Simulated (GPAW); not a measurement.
Records of electronic-structure calculations.

Work function of 1T-SiSTe monolayer at several levels. The cell holds 3 atoms: 1 Te, 1 Si and 1 S. Cell: a = 3.532 Å, b = 3.532 Å, c = 16.999 Å, α = 90.0°, β = 90.0°, γ = 120.0°. Vacuum lies along c. The calculation used GPAW, PAW setups; slab in vacuum (and 2 further levels or steps) in GPAW 26.7.0, with mode pw, cutoff 400 eV, PBE, k mesh (9, 9), fermi-dirac smearing, smearing width 0.05 eV, nbands 200, dipole on, probe 4.8 Å, vac 7 Å in one of its runs. The work function, upper and lower face is 5.080 and 4.375 eV and the dipole along the normal is -0.0424 e Å. It took 10 runs, 5.8 min in all on 1 thread of Arm Neoverse V2, shared host (the runs of this entry). With plane waves and PBE the work function is 5.08 eV on the upper face and 4.37 eV on the lower. The two faces differ by 0.71 eV, the step that the slab's dipole makes (e p/(ε0 A) gives 0.71 eV), so the dipole layer is needed. The relaxation of atoms and cell ran in a fully periodic cell without the dipole layer, so the atoms of this polar layer felt a small spurious field. The layer's cell and atoms come from the relaxation; spin-orbit coupling and temperature are left out.

```xyz
3
Lattice="3.5322 0.0000 0.0000 -1.7661 3.0590 0.0000 0.0000 0.0000 16.9988" Properties=species:S:1:pos:R:3
Te    1.7661    1.0197    7.0000
Si    0.0000    0.0000    8.7413
S     0.0000    2.0393    9.9988
```

[Logs are printed without paths, hosts, clocks, repeated set-up lines and the standing remarks that a program may print on its own settings, such as how far it seeks lower states.]

[Hosts, paths, dates, database ids (printed as entryN), source tags and the programs' standing remarks are cut or masked in the printed files.]
